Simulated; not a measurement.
# The substitutional impurity Sn_Ga in GaN (F-43m) at charge 0

One charge state (0) of a substitutional impurity in GaN (F-43m), run in a cell of 54 host atoms with 1 Ga taken out and 1 Sn put in.

Main program and level: unnamed code; plane-wave PAW DFT, r2SCAN; relaxation and single points of a defect supercell.

## (1) Set-up

The cell holds 54 atoms: 26 Ga, 27 N and 1 Sn. Cell: a = 9.542 Å, b = 9.542 Å, c = 9.542 Å, α = 60.0°, β = 60.0°, γ = 60.0°. It derives from GaN (space group F-43m). Nearest the centre at fractional (0.333, 0.667, 0.667): Sn35 at 0.00 Å, N30 at 1.95 Å, N18 at 1.95 Å, N34 at 1.95 Å, N36 at 1.95 Å, Ga33 at 3.18 Å, Ga51 at 3.18 Å, Ga29 at 3.18 Å.

As a file:

```xyz
54
Lattice="0.0000 6.7473 6.7473 6.7473 0.0000 6.7473 6.7473 6.7473 0.0000" Properties=species:S:1:pos:R:3 pbc="T T T"
Ga    0.0000    0.0000    0.0000
N     1.1245    1.1245    1.1245
Ga    2.2491    2.2491    0.0000
N     3.3736    3.3736    1.1245
Ga    4.4982    4.4982    0.0000
N     5.6227    5.6227    1.1245
Ga    2.2491    0.0000    2.2491
N     3.3736    1.1245    3.3736
Ga    4.4982    2.2491    2.2491
N     5.6227    3.3736    3.3736
Ga    6.7473    4.4982    2.2491
N     7.8718    5.6227    3.3736
Ga    4.4982    0.0000    4.4982
N     5.6227    1.1245    5.6227
Ga    6.7473    2.2491    4.4982
N     7.8718    3.3736    5.6227
Ga    8.9964    4.4982    4.4982
N    10.1209    5.6227    5.6227
Ga    0.0000    2.2491    2.2491
N     1.1245    3.3736    3.3736
Ga    2.2491    4.4982    2.2491
N     3.3736    5.6227    3.3736
Ga    4.4982    6.7473    2.2491
N     5.6227    7.8718    3.3736
Ga    2.2491    2.2491    4.4982
N     3.3736    3.3736    5.6227
Ga    4.4982    4.4982    4.4982
N     5.6227    5.6227    5.6227
Ga    6.7473    6.7473    4.4982
N     7.8718    7.8718    5.6227
Ga    4.4982    2.2491    6.7473
N     5.6227    3.3736    7.8718
Ga    6.7473    4.4982    6.7473
N     7.8718    5.6227    7.8718
Sn    8.9964    6.7473    6.7473
N    10.1209    7.8718    7.8718
Ga    0.0000    4.4982    4.4982
N     1.1245    5.6227    5.6227
Ga    2.2491    6.7473    4.4982
N     3.3736    7.8718    5.6227
Ga    4.4982    8.9964    4.4982
N     5.6227   10.1209    5.6227
Ga    2.2491    4.4982    6.7473
N     3.3736    5.6227    7.8718
Ga    4.4982    6.7473    6.7473
N     5.6227    7.8718    7.8718
Ga    6.7473    8.9964    6.7473
N     7.8718   10.1209    7.8718
Ga    4.4982    4.4982    8.9964
N     5.6227    5.6227   10.1209
Ga    6.7473    6.7473    8.9964
N     7.8718    7.8718   10.1209
Ga    8.9964    8.9964    8.9964
N    10.1209   10.1209   10.1209
```

The host's dielectric constants go in as inputs: 6.00 for the electrons alone, 10.56 with the ions, computed on the host (DFPT, PBEsol, on the r2SCAN cell), and a cell off the functional's own equilibrium shifts the ionic part.

The cell's shortest repeat is 9.5 Å.

The run is spin-polarised, with the moment locked to 1 μB.

## (2) Relaxing the atoms, r2SCAN

Each atom starts 0.05 Å or so off its site in a random direction: a symmetric start keeps its symmetry, and would miss off-centre moves and Jahn–Teller distortions. Forces are taken on a 2×2×2 shifted mesh. The electron count is odd, so at least one spin is unpaired; this run locks the moment at 1 μB.

q0_M1.relax/input.yaml

```yaml
crystal:
  lattice:
    - [0.0, 2.24909694, 2.24909694]
    - [2.24909694, 0.0, 2.24909694]
    - [2.24909694, 2.24909694, 0.0]
  atoms:
    - { symbol: Ga, position: [0.0, 0.0, 0.0] }
    - { symbol: "N", position: [0.25, 0.25, 0.25] }
  supercell: [3, 3, 3]
  defects: [{ substitution: { at: 34, symbol: Sn } }]
basis:
  ecutwfc: 500
  xc_grid: 2
hamiltonian:
  xc: r2scan
  pseudopotentials: { kind: paw, paw: { folder: soft_1 } }
kpoints:
  mp_grid: { grid: [2, 2, 2], shift: [0.5, 0.5, 0.5] }
magnetization:
  spin_polarized: true
  initial_magnetization: 1
  spin_locking: { lock_magnetization: hard }
scf:
  occupations: { method: fixed }
  max_iter: 60
output:
  forces: true
  charged_corrections: { epsilon: 6.0, static_epsilon: 10.56 }
relax:
  f_tol: 0.02
  max_steps: 80
  random_displacement: { amplitude: 0.05, seed: 4354 }
checkpoint:
  write: "../q0_M1.relax.run"
  compress: false
  write_wavefunctions: true
  write_every: 100000
```

On the command line:

```
$ dft run input.yaml --threads 4 --pin off --max-ram 7536MiB --backend cpu --events-out ev --progress --plain --runs-dir out
```

Numbers of over 12 decimals in the logs are rounded to 6 here.

Output:

```text
[... repeated set-up lines and file paths are left out, and long positions are rounded to six places ...]
Warning: This run holds its total moment fixed (magnetization.spin_locking.lock_magnetization: hard) and mixes its density by anderson or broyden (scf.mixing.algorithm, typed or taken by auto). [...]
Engine: dft, aarch64-unknown-linux-gnu
Pseudopotentials: kind: paw
Pseudopotential: Ga, paw, valence charge 13, recommended cutoff 500 eV (meta_gga), soft_1/Ga.paw
Pseudopotential: N, paw, valence charge 5, recommended cutoff 500 eV (meta_gga), soft_1/N.paw
Pseudopotential: Sn, paw, valence charge 14, recommended cutoff 500 eV (meta_gga), soft_1/Sn.paw
Functional definition: r2SCAN
  parameter k0 = 0.174
  parameter k1 = 0.065
  parameter a1 = 4.9479
  exchange = r2scan_x(k0 = k0, k1 = k1, a1 = a1)
  correlation = r2scan_c
Crystal: 54 atoms, lattice volume = 614.353 Å³
Basis set: ecut = 500 eV, 15593 PW (Γ), exchange–correlation on 144×144×144 points (8 copies of the dense FFT grid, shifted against one another)
Bands: 298, of which v1, the nominal top of the filled ones, is band 244 counted from 1 (243 counted from 0)
Symmetry: 1 space group operations
k-points: 4 of 8 (time reversal used)
Non-local potential: Ga, projectors of the file, l = 0: 2, l = 1: 2, l = 2: 3, l = 3: 1
Non-local potential: N, projectors of the file, l = 0: 2, l = 1: 2, l = 2: 1
Non-local potential: Sn, projectors of the file, l = 0: 2, l = 1: 2, l = 2: 2, l = 3: 1
PAW form: soft (Blöchl's): semilocal exchange-correlation on the pseudo side does not see the compensation charge
PAW frozen core: Ga, regenerated for the run's functional (the file was generated under x = pbe(κ = 0.804, μ = 0.219515), c = pbe(β = 0.066725))
PAW frozen core: N, regenerated for the run's functional (the file was generated under x = pbe(κ = 0.804, μ = 0.219515), c = pbe(β = 0.066725))
PAW frozen core: Sn, regenerated for the run's functional (the file was generated under x = pbe(κ = 0.804, μ = 0.219515), c = pbe(β = 0.066725))
PAW one-centre angular grid: Ga, 590 points (default); XC on 160 Gauss nodes
PAW one-centre angular grid: N, 302 points (default); XC on 160 Gauss nodes
PAW one-centre angular grid: Sn, 590 points (default); XC on 160 Gauss nodes
Initial density: superposition of atomic densities (chi_scale 0.1, normalization cell, long waves kept (reshape's long-wave potential 0.04 eV rms))
Starting moments: Σ|m| = 1 μB on 54 of 54 sites
Initial wavefunctions: pseudopotential atomic-orbital guess
Functional: x = r2scan, c = r2scan; τ floored in thin density (d = 2e-4 eV/Å³)
SCF iter   1: F=—  HF=-115018.890829 eV  |F-HF|=—  |Δ(HF+E_count)|=         —  Δρ=5.91e-2 (↑5.69e-2 ↓5.91e-2)  dr2=6.93e1  dr2_τ=2.02e0  dr2_m=2.52e-2  M=1.000 μB ∫|m|=1.034 μB  β_m=1.20  ethr=3.10e-3  ⟨swp⟩=4.8  Hψ=6716  notcnv=0  defer=398
preconditioner: auto → Resta (q_TF=auto, 2.625 Å⁻¹)  ε∞=4.4  [insulator: Δε(μ)=0.597 eV  Ē_g=18.012 eV  n_scr=168 (ndim 8)  ℏωp=33.1 eV  f_vac=0.000  ε∞_Penn≈4.4]
spin=Collinear: Resta preconditioning applied to the charge; magnetization (m = ρ↑ − ρ↓) channel mixes plain (no charge-response kernel on spin).
SCF iter   2: F=—  HF=-115007.212316 eV  |F-HF|=—  |Δ(HF+E_count)|=    1.17e1  Δρ=3.68e-2 (↑3.68e-2 ↓3.63e-2)  dr2=2.44e1  dr2_τ=1.01e-1  dr2_m=9.52e-4  M=1.000 μB ∫|m|=1.073 μB  β_m=1.20  ethr=3.10e-3  ⟨swp⟩=2.0  Hψ=4050  notcnv=0  defer=404  κ⁻¹=1.0e0(r=1)
SCF iter   3: F=—  HF=-115005.101076 eV  |F-HF|=—  |Δ(HF+E_count)|=    2.11e0  Δρ=1.70e-2 (↑1.65e-2 ↓1.70e-2)  dr2=3.81e0  dr2_τ=2.22e-2  dr2_m=8.93e-4  M=1.000 μB ∫|m|=1.084 μB  β_m=1.20  ethr=3.10e-3  ⟨swp⟩=2.1  Hψ=3913  notcnv=0  defer=410  κ⁻¹=7.5e-2(r=2)
SCF iter   4: F=—  HF=-115005.078440 eV  |F-HF|=—  |Δ(HF+E_count)|=   2.26e-2  Δρ=9.48e-3 (↑9.48e-3 ↓9.28e-3)  dr2=1.20e0  dr2_τ=1.16e-2  dr2_m=2.09e-4  M=1.000 μB ∫|m|=1.083 μB  β_m=1.20  ethr=7.82e-4  ⟨swp⟩=2.0  Hψ=2641  notcnv=0  defer=411  κ⁻¹=9.7e-3(r=3)
SCF iter   5: F=—  HF=-115005.009775 eV  |F-HF|=—  |Δ(HF+E_count)|=   6.87e-2  Δρ=2.38e-3 (↑2.38e-3 ↓2.04e-3)  dr2=5.55e-2  dr2_τ=4.45e-4  dr2_m=3.60e-4  M=1.000 μB ∫|m|=1.079 μB  β_m=1.20  ethr=2.46e-4  ⟨swp⟩=3.1  Hψ=3962  notcnv=0  defer=418  κ⁻¹=1.7e-4(r=4)
SCF iter   6: F=—  HF=-115005.045484 eV  |F-HF|=—  |Δ(HF+E_count)|=   3.57e-2  Δρ=1.65e-3 (↑1.32e-3 ↓1.65e-3)  dr2=2.35e-2  dr2_τ=1.31e-4  dr2_m=2.63e-4  M=1.000 μB ∫|m|=1.087 μB  β_m=1.20  ethr=1.14e-5  ⟨swp⟩=2.9  Hψ=3583  notcnv=0  defer=420  κ⁻¹=1.6e-4(r=5)
SCF iter   7: F=—  HF=-115005.062445 eV  |F-HF|=—  |Δ(HF+E_count)|=   1.70e-2  Δρ=3.50e-4 (↑3.50e-4 ↓3.49e-4)  dr2=1.84e-3  dr2_τ=1.42e-5  dr2_m=2.39e-5  M=1.000 μB ∫|m|=1.087 μB  β_m=1.20  ethr=4.83e-6  ⟨swp⟩=2.1  Hψ=3915  notcnv=0  defer=420  κ⁻¹=1.5e-5(r=6)
SCF iter   8: F=—  HF=-115005.062345 eV  |F-HF|=—  |Δ(HF+E_count)|=   1.00e-4  Δρ=1.45e-4 (↑1.44e-4 ↓1.45e-4)  dr2=2.19e-4  dr2_τ=6.64e-6  dr2_m=3.64e-6  M=1.000 μB ∫|m|=1.082 μB  β_m=1.20  ethr=3.78e-7  ⟨swp⟩=2.0  Hψ=4345  notcnv=0  defer=420  κ⁻¹=6.7e-6(r=7)
SCF iter   9: F=—  HF=-115005.062640 eV  |F-HF|=—  |Δ(HF+E_count)|=   2.96e-4  Δρ=8.58e-5 (↑7.91e-5 ↓8.58e-5)  dr2=6.78e-5  dr2_τ=8.90e-7  dr2_m=1.48e-6  M=1.000 μB ∫|m|=1.082 μB  β_m=1.20  ethr=4.49e-8  ⟨swp⟩=2.0  Hψ=3873  notcnv=0  defer=420  κ⁻¹=8.1e-7(r=8)
SCF iter  10: F=—  HF=-115005.062864 eV  |F-HF|=—  |Δ(HF+E_count)|=   2.24e-4  Δρ=4.01e-5 (↑4.01e-5 ↓3.52e-5)  dr2=1.19e-5  dr2_τ=1.66e-7  dr2_m=1.35e-7  M=1.000 μB ∫|m|=1.083 μB  β_m=1.20  ethr=1.39e-8  ⟨swp⟩=2.0  Hψ=3942  notcnv=0  defer=420  κ⁻¹=4.2e-7(r=8)
SCF iter  11: F=-115005.062923 eV  HF=-115005.062913 eV  |F-HF|=1.01e-5  |Δ(HF+E_count)|=   4.88e-5  Δρ=2.32e-5 (↑2.22e-5 ↓2.32e-5)  dr2=4.67e-6  dr2_τ=4.39e-8  dr2_m=3.71e-8  M=1.000 μB ∫|m|=1.083 μB  ethr=2.05e-9  ⟨swp⟩=3.0  Hψ=6287  notcnv=0
SCF 1 converged in 11 iterations: F = -115005.062923 eV  dr2 = 4.67e-6
  greatest PAW one-centre occupation: 0.994 electrons in one spin orbital (limit 2), on the Ga atom at site 16 (counted from 0), in its partial waves of l = 2
relax step   1: F+E_penalty+E_count = -115005.06292305 eV  Δ(F+E_penalty+E_count) = +0.000e0 eV  max|allowed force component| = 2.181e0 eV/Å  Δτ_max = 0.0000 Å  (11 SCF iters, dr2 threshold 1.00e-5 eV, accepted)
[... the SCF cycles and remarks between the steps are left out from here to the last step ...]
relax step   2: F+E_penalty+E_count = -115006.57444731 eV  Δ(F+E_penalty+E_count) = -1.512e0 eV  max|allowed force component| = 8.439e-1 eV/Å  Δτ_max = 0.1117 Å  (8 SCF iters, dr2 threshold 1.00e-4 eV, accepted)
relax step   3: F+E_penalty+E_count = -115006.97701824 eV  Δ(F+E_penalty+E_count) = -4.026e-1 eV  max|allowed force component| = 7.527e-2 eV/Å  Δτ_max = 0.0469 Å  (8 SCF iters, dr2 threshold 4.45e-5 eV, accepted)
relax step   4: F+E_penalty+E_count = -115006.97871597 eV  Δ(F+E_penalty+E_count) = -1.698e-3 eV  max|allowed force component| = 2.011e-2 eV/Å  Δτ_max = 0.0062 Å  (9 SCF iters, accepted)
SCF iter   1: F=—  HF=-115006.978826 eV  |F-HF|=—  |Δ(HF+E_count)|=         —  Δρ=9.33e-5 (↑9.33e-5 ↓7.85e-5)  dr2=7.86e-5  dr2_τ=1.04e-4  dr2_m=9.41e-6  M=1.000 μB ∫|m|=1.091 μB  β_m=1.20  ethr=1.96e-7  ⟨swp⟩=4.4  Hψ=5415  notcnv=0  defer=420
SCF iter   2: F=—  HF=-115006.978874 eV  |F-HF|=—  |Δ(HF+E_count)|=   4.72e-5  Δρ=5.90e-5 (↑5.90e-5 ↓5.48e-5)  dr2=4.68e-5  dr2_τ=1.98e-7  dr2_m=3.40e-7  M=1.000 μB ∫|m|=1.091 μB  β_m=1.20  ethr=1.61e-8  ⟨swp⟩=2.0  Hψ=4556  notcnv=0  defer=400  κ⁻¹=1.0e0(r=1)
SCF iter   3: F=—  HF=-115006.978871 eV  |F-HF|=—  |Δ(HF+E_count)|=   3.01e-6  Δρ=3.61e-5 (↑3.46e-5 ↓3.61e-5)  dr2=1.94e-5  dr2_τ=7.78e-8  dr2_m=2.00e-8  M=1.000 μB ∫|m|=1.091 μB  β_m=1.20  ethr=9.62e-9  ⟨swp⟩=2.0  Hψ=2322  notcnv=0  defer=400  κ⁻¹=5.9e-2(r=2)
SCF iter   4: F=—  HF=-115006.978872 eV  |F-HF|=—  |Δ(HF+E_count)|=   1.19e-6  Δρ=1.11e-5 (↑1.11e-5 ↓1.02e-5)  dr2=2.21e-6  dr2_τ=1.65e-8  dr2_m=7.61e-8  M=1.000 μB ∫|m|=1.091 μB  β_m=1.20  ethr=3.98e-9  ⟨swp⟩=2.0  Hψ=3935  notcnv=0  defer=402  κ⁻¹=4.4e-3(r=3)
SCF iter   5: F=—  HF=-115006.978872 eV  |F-HF|=—  |Δ(HF+E_count)|=   4.09e-7  Δρ=5.50e-6 (↑5.50e-6 ↓5.00e-6)  dr2=5.86e-7  dr2_τ=3.94e-9  dr2_m=1.31e-8  M=1.000 μB ∫|m|=1.091 μB  β_m=1.20  ethr=4.53e-10  ⟨swp⟩=2.0  Hψ=3935  notcnv=0  defer=402  κ⁻¹=2.0e-3(r=4)
SCF iter   6: F=—  HF=-115006.978872 eV  |F-HF|=—  |Δ(HF+E_count)|=   1.20e-7  Δρ=3.55e-6 (↑3.55e-6 ↓3.36e-6)  dr2=2.02e-7  dr2_τ=1.23e-9  dr2_m=3.79e-9  M=1.000 μB ∫|m|=1.091 μB  β_m=1.20  ethr=1.20e-10  ⟨swp⟩=2.0  Hψ=3895  notcnv=0  defer=402  κ⁻¹=5.9e-4(r=5)
SCF iter   7: F=-115006.978872 eV  HF=-115006.978872 eV  |F-HF|=5.95e-9  |Δ(HF+E_count)|=   2.47e-8  Δρ=2.07e-6 (↑2.07e-6 ↓1.98e-6)  dr2=5.93e-8  dr2_τ=3.14e-10  dr2_m=4.21e-10  M=1.000 μB ∫|m|=1.091 μB  ethr=2.05e-11  ⟨swp⟩=3.6  Hψ=6641  notcnv=0
SCF 5 converged in 7 iterations: F = -115006.978872 eV  dr2 = 5.93e-8
relax step   5: F+E_penalty+E_count = -115006.97887226 eV  Δ(F+E_penalty+E_count) = -1.563e-4 eV  max|allowed force component| = 6.409e-3 eV/Å  Δτ_max = 0.0026 Å  (7 SCF iters, accepted)
NSCF: frozen V_eff on 4 k-points
the band table was solved once a step of the walk had ended and its energy, with any forces and stress, was formed, with the checks that follow a solve (9636 applications of the Hamiltonian). They found nothing against the state; [...]
iter 1 solved again at ethr=1.22e-11 eV; its pass at ethr=3.10e-3 eV (dr2=5.93e-8 eV) is discarded
SCF iter   1: F=—  HF=-115006.978872 eV  |F-HF|=—  |Δ(HF+E_count)|=         —  Δρ=2.07e-6 (↑2.07e-6 ↓1.98e-6)  dr2=5.93e-8  dr2_τ=3.14e-10  dr2_m=4.20e-10  M=1.000 μB ∫|m|=1.091 μB  β_m=1.20  ethr=1.22e-11  ⟨swp⟩=1.0  Hψ=6624  notcnv=0
SCF iter   2: F=-115006.978872 eV  HF=-115006.978872 eV  |F-HF|=6.55e-10  |Δ(HF+E_count)|=  8.00e-10  Δρ=1.46e-6 (↑1.42e-6 ↓1.46e-6)  dr2=3.22e-8  dr2_τ=1.37e-10  dr2_m=3.67e-11  M=1.000 μB ∫|m|=1.091 μB  ethr=1.22e-11  ⟨swp⟩=2.0  Hψ=4364  notcnv=0
SCF 6 converged in 2 iterations: F = -115006.978872 eV  dr2 = 3.22e-8
NSCF: frozen V_eff on 4 k-points
the band table was solved once a step of the walk had ended and its energy, with any forces and stress, was formed, with the checks that follow a solve (7140 applications of the Hamiltonian). They found nothing against the state; [...]
SCF converged after 2 iterations
Stability not checked: this state was not tested for a lower state beside it, because the mixer in use, unlike msr1, does not test its closes by its own steps (another_mixer; see scf.mixing.algorithm and scf.lower_state_search)
Magnetization: 1.0000 μB (244.0000 up, 243.0000 down)
Absolute magnetization: 1.0676 μB (∫|ρ↑−ρ↓|, with the PAW one-centre terms)
Spin contamination: 0.0011 ħ² per cell (⟨S²⟩ above its minimum at these occupations)
Per-site moments (μB) at R_I (Å): [(0.000757282, 0.802906), (0.00954425, 0.802577), (0.000887278, 0.802775), [... 51 left out ...]
Free energy (F): -115006.978872 eV
Harris-Foulkes:  -115006.978872 eV  (|F-HF|=6.55e-10)
Internal energy: -115006.978872 eV  (E = F + TS)
E sigma→0 (E₀):  -115006.978872 eV
Fermi energy:    12.754688 (↑ 13.115783, ↓ 9.608231) eV
--- Per-component energies (eV) ---
  E_band       = -363.090215
  E_kinetic    = 6564.879849
  E_local      = -37623.706576  (includes V_loc(G=0)·N_el)
  E_nonlocal   = -1197.676296
  E_hartree    = 23804.820731
  E_xc         = -3191.861381
  E_vxc        = -3816.716077  (∫ρ·V_xc dr)
  E_paw        = -60201.663420  (= ΣΔE_a)
  E_vpaw       = -12108.613840  (= ΣTr[D̂ρ^β])
  E_aug_tail   = 0.000569  (compensation charges beyond the density's cutoff)
  E_vtau       = 209.101528  (kinetic-family band-sum trace: ∫τ·v_τ [+ j·A + Jᵃ·Aᵃ] dr)
  E_ewald      = -43144.729720
  E_core_change = -17.042627  (= ΣΔE_core)
  E_smearing   = -0.000000  (= −TS)
  E_closure    = 0.000000  (closes the sum)
  Σ components = -115006.978872   (vs F -115006.978872, Δ=0.00e0)
--- Forces (eV/Å), atoms counted from 1 ---
  atom   1  Ga    -0.00006784    -0.00010358     0.00029799
  atom   2  N      0.00023945    -0.00031828    -0.00024829
  [... 14 atoms left out ...]
  atom  17  Ga    -0.00062325    -0.00043564    -0.00024234
  atom  18  N     -0.00138776     0.00117212     0.00068584
  [... 6 atoms left out ...]
  atom  25  Ga    -0.00180435     0.00024414     0.00040390
  [... 3 atoms left out ...]
  atom  29  Ga    -0.00031064     0.00190225    -0.00007060
  atom  30  N     -0.00048748     0.00043114    -0.00000691
  [... 2 atoms left out ...]
  atom  33  Ga    -0.00022368     0.00024253     0.00043123
  atom  34  N     -0.00022011     0.00085763    -0.00028412
  atom  35  Sn     0.00171853    -0.00632265    -0.00207640
  atom  36  N      0.00067663     0.00165999     0.00146816
  [... 10 atoms left out ...]
  atom  47  Ga     0.00004829     0.00019841     0.00036591
  [... 7 atoms left out ...]
  max |Σ_I F_I| component: 7.06e-3 eV/Å
--- Band table (eV; the first three rows and the last of 8) ---
  k-point 0 ↑: bands = ["-11.5677", "-11.5676", "-11.5671", "-11.3411", [... 290 left out ...] "19.0521", "19.2250", "20.1038", "20.1627"]
  k-point 1 ↑: bands = ["-11.5677", "-11.5676", "-11.5671", "-11.3411", [... 290 left out ...] "18.7513", "19.2413", "19.4815", "19.7559"]
  [... further k-points left out ...]
--- Relaxed structure (5 steps of the walk, 5 accepted, 0 SCFs on fresh bases) ---
  F+E_penalty+E_count = -115006.97887226 eV   max|allowed force component| = 6.409e-3 eV/Å
  atoms:
    - { symbol: Ga, position: [-0.001663, 0.000381, 0.000852] }
    - { symbol: N, position: [0.081978, 0.083475, 0.083945] }
    [... 14 atoms left out ...]
    - { symbol: Ga, position: [-0.004515, 0.666126, 0.666601] }
    - { symbol: N, position: [0.065932, 0.755470, 0.755940] }
    [... 6 atoms left out ...]
    - { symbol: Ga, position: [0.331199, 0.330379, 0.005080] }
    [... 3 atoms left out ...]
    - { symbol: Ga, position: [0.331154, 0.330442, 0.666575] }
    - { symbol: N, position: [0.420528, 0.400794, 0.755974] }
    [... 2 atoms left out ...]
    - { symbol: Ga, position: [0.331166, 0.666122, 0.330897] }
    - { symbol: N, position: [0.420524, 0.755504, 0.401281] }
    - { symbol: Sn, position: [0.331964, 0.666786, 0.667299] }
    - { symbol: N, position: [0.420582, 0.755558, 0.756034] }
    [... 10 atoms left out ...]
    - { symbol: Ga, position: [0.669640, 0.330367, 0.666639] }
    [... 7 atoms left out ...]
```

The job ended after 11 min (4 threads of Arm Neoverse V2, shared host; peak memory 6.2 GiB; 42 min of CPU time).

The steps of the relaxation:

```csv
step,energy less that of the first step (eV),largest force component (eV/Å)
1,0.0000,2.1813
2,-1.5115,0.8439
3,-1.9141,0.0753
4,-1.9158,0.0201
5,-1.9159,0.0064
```

The atoms that moved most (Å, from the sites as typed, ahead of the random displacement, the mean shift of all atoms taken out):

```csv
atom,dx,dy,dz,length
N36,0.073,0.073,0.073,0.126
N30,-0.072,0.072,-0.072,0.125
N34,-0.072,-0.072,0.072,0.125
N18,0.072,-0.072,-0.072,0.124
Ga31,0.026,0.026,-0.008,0.038
Ga23,0.026,-0.008,0.026,0.038
Ga53,-0.008,0.026,0.026,0.038
Ga29,-0.025,-0.010,-0.025,0.037
```

The largest force component ends at 0.0064 eV/Å, within the tolerance of 0.02 eV/Å. The energy fell by 1.92 eV, counted from the randomly displaced start.

Neighbours of Sn35 at the end:

```csv
atom,distance (Å)
N30,2.072
N34,2.073
N18,2.073
N36,2.073
Ga47,3.216
Ga51,3.216
Ga25,3.217
Ga29,3.217
Ga53,3.217
Ga33,3.217
Ga21,3.217
Ga13,3.217
Ga17,3.217
Ga5,3.217
Ga31,3.217
Ga23,3.218
```

[end of part 1 of 2]

[Logs are printed without paths, hosts, clocks, repeated set-up lines and the standing remarks that a program may print on its own settings, such as how far it seeks lower states.]

[Hosts, paths, dates, database ids (printed as entryN), source tags and the programs' standing remarks are cut or masked in the printed files.]

[A defect's name tells the site on which it was built; relaxed atoms can leave that site.]

[For some hosts the program warned that the k-mesh of the response run may be too coarse for force constants and the static dielectric constant; such warnings are not shown here.]
